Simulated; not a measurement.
## HfS2 (1T monolayer): the G0W0 gap against the k mesh

Wanted: mesh convergence of the gap correction in HfS2 (1T monolayer).

Method: G0W0 on PBE, plane waves, PAW.

Most raw output is cut from this account.

## (1) The structure

The cell holds 3 atoms: 1 Hf and 2 S. Cell: a = 3.656 Å, b = 3.656 Å, c = 29.000 Å, α = 90.0°, β = 90.0°, γ = 120.0°. Vacuum lies along c.

The structure was relaxed with PBE. The runs that relaxed it are not among those shown. Spin-orbit coupling is left out unless a step names it. The default PAW set here is soft_2. Its files were made with PBE. The Coulomb interaction is cut off across the vacuum.

## (2) The 3×3×1 mesh

Now the one-shot GW correction: screening in the RPA, then the self-energy of the levels asked for.

Input file input.yaml:

```yaml
crystal:
  lattice:
    - [3.6556486985, 0.0, 0.0]
    - [-1.8278243492, 3.1658846402, 0.0]
    - [0.0, 0.0, 29.0]
  atoms:
    - { symbol: Hf, position: [0.0, 0.0, 0.5] }
    - { symbol: S, position: [0.3333333333, 0.6666666667, 0.549798938] }
    - { symbol: S, position: [0.6666666667, 0.3333333333, 0.450201062] }
  periodic: [true, true, false]
kpoints:
  mp_grid: { grid: [3, 3, 1] }
hamiltonian:
  xc: pbe
scf:
  occupations: { method: fixed }
gw:
  n_empty_bands: 408
  ecut_chi: 66.0
  qp_bands: [v2, c2]
  qp_kpoints: band_edges
  screening: { model: contour_deformation }
```

Started as:

```bash
$ dft run input.yaml --threads 3 --pin off --max-ram 92160MiB --backend cuda --events-out ev --progress --plain --runs-dir out --devices 1 --max-vram 13GiB  # rebuilt from the run's record
```

Elapsed: 21 s, on 1 × NVIDIA H100 80GB HBM3 (shared by 6 runs) with 3 threads of AMD EPYC 7R13 (Zen 3), shared host; peak memory 1.4 GiB; 21 s of CPU time.

Numbers from this step:

- bands summed: 427
- plane waves in the screening matrix: 429
- q-points in the mesh: 9
- G0W0 gap on the mesh: 2.285 eV
- k of the valence top: 0, 0, 0
- k of the conduction bottom: 0, 0.3333, 0
- starting gap on the mesh: 1.428 eV
- Z at the valence top: 0.7077
- Z at the conduction bottom: 0.7187
- least direct G0W0 gap on the computed points: 2.983 eV

The gap on the mesh goes from 1.43 eV to 2.28 eV, a correction of +0.86 eV. Between the two edge states, bare exchange in place of the xc potential would open the gap by 7.36 eV, and correlation takes back 6.50 eV.

## (3) The 6×6×1 mesh

Only the mesh changes. It samples the long-range screening, which converges on its own terms.

input.yaml, as its differences from that of step 2:

```diff
@@ -11,3 +11,3 @@
 kpoints:
-  mp_grid: { grid: [3, 3, 1] }
+  mp_grid: { grid: [6, 6, 1] }
 hamiltonian:
```

Run time: 42 s. Hardware: 1 × NVIDIA H100 80GB HBM3 (shared by 6 runs) with 3 threads; peak memory 1.8 GiB; 61 s of CPU time.

Numbers from this step:

```yaml
bands_summed: 427
plane_waves_in_the_screening_matrix: 429
q_points_in_the_mesh: 36
g0w0_gap_on_the_mesh: 2.484 eV
k_of_the_valence_top: 0, 0, 0
k_of_the_conduction_bottom: 0, -0.5, 0
starting_gap_on_the_mesh: 1.315 eV
z_at_the_valence_top: 0.7307
z_at_the_conduction_bottom: 0.7401
least_direct_g0w0_gap_on_the_computed_points: 3.342 eV
```

Against the run with 3×3×1 mesh, 408 empty bands, screening to 66 eV, the gap moves by +0.20 eV, while the start moved by −0.11 eV. A band edge is found at another k point on this mesh.

## (4) The 12×12×1 mesh

input.yaml, as its differences from that of step 3:

```diff
@@ -11,3 +11,3 @@
 kpoints:
-  mp_grid: { grid: [6, 6, 1] }
+  mp_grid: { grid: [12, 12, 1] }
 hamiltonian:
```

Elapsed: 2.9 min, on 1 × NVIDIA H100 80GB HBM3 (shared by 6 runs) with 3 threads; peak memory 2.8 GiB.

Numbers from this step:

```yaml
bands_summed: 427
plane_waves_in_the_screening_matrix: 429
g0w0_gap_on_the_mesh: 2.556 eV
k_of_the_valence_top: 0, 0, 0
k_of_the_conduction_bottom: 0, -0.5, 0
starting_gap_on_the_mesh: 1.322 eV
least_direct_g0w0_gap_on_the_computed_points: 3.409 eV
```

Against the run with 6×6×1 mesh, 408 empty bands, screening to 66 eV, the gap moves by +0.07 eV.

## (5) The meshes together

Times are wall times on 1 × NVIDIA H100 80GB HBM3 (shared by 6 runs) with 3 threads of AMD EPYC 7R13 (Zen 3), shared host, good to a factor of about two.

| mesh | points | irreducible | start (eV) | G0W0 (eV) | shift (eV) | mean of 1 + 4πα/V (set by the cell height) | time |
| --- | --- | --- | --- | --- | --- | --- | --- |
| 3×3×1 | 9 | 3 | 1.428 | 2.285 | +0.857 | 3.26 | 21 s |
| 6×6×1 | 36 | 7 | 1.315 | 2.484 | +1.168 | 2.41 | 42 s |
| 12×12×1 | 144 | 19 | 1.322 | 2.556 | +1.234 | 2.20 | 2.9 min |

## (6) Results

```yaml
3x3x1: 2.285 eV (shift +0.857)
6x6x1: 2.484 eV (shift +1.168)
12x12x1: 2.556 eV (shift +1.234)
settings: PBE start, 408 empty bands, 66 eV
```

**Reading.** The shift is +0.86 eV on 3×3×1 and +1.23 eV on 12×12×1; the last step moves it by +0.066 eV. The mean of 1 + 4πα/V (set by the cell height) ranges from 2.20 to 3.26 and ends at 2.20; the coarsest mesh overstates it. The starting gap changes too, by 0.11 eV, since the meshes hold different points and converge the density differently. From 9 to 144 points the time grows 8.6-fold. Bands and cutoff are modest here, so the values stand off the basis limit. The many-body steps are scalar-relativistic: spin-orbit coupling is not in them.

[Paths, hosts, dates, memory and timing lines, banners, echoed tables and standing remarks are left out of the program output.]

[Logs are printed without paths, hosts, clocks, repeated set-up lines and the standing remarks that a program may print on its own settings, such as how far it seeks lower states.]

[Runs of the session that timed out or met a known fault of the program may be left out.]

[Cells called generated may have been cut or substituted from an entry of the Crystallography Open Database or the Materials Project.]

[Hosts, paths, dates, database ids (printed as entryN), source tags and the programs' standing remarks are cut or masked in the printed files.]
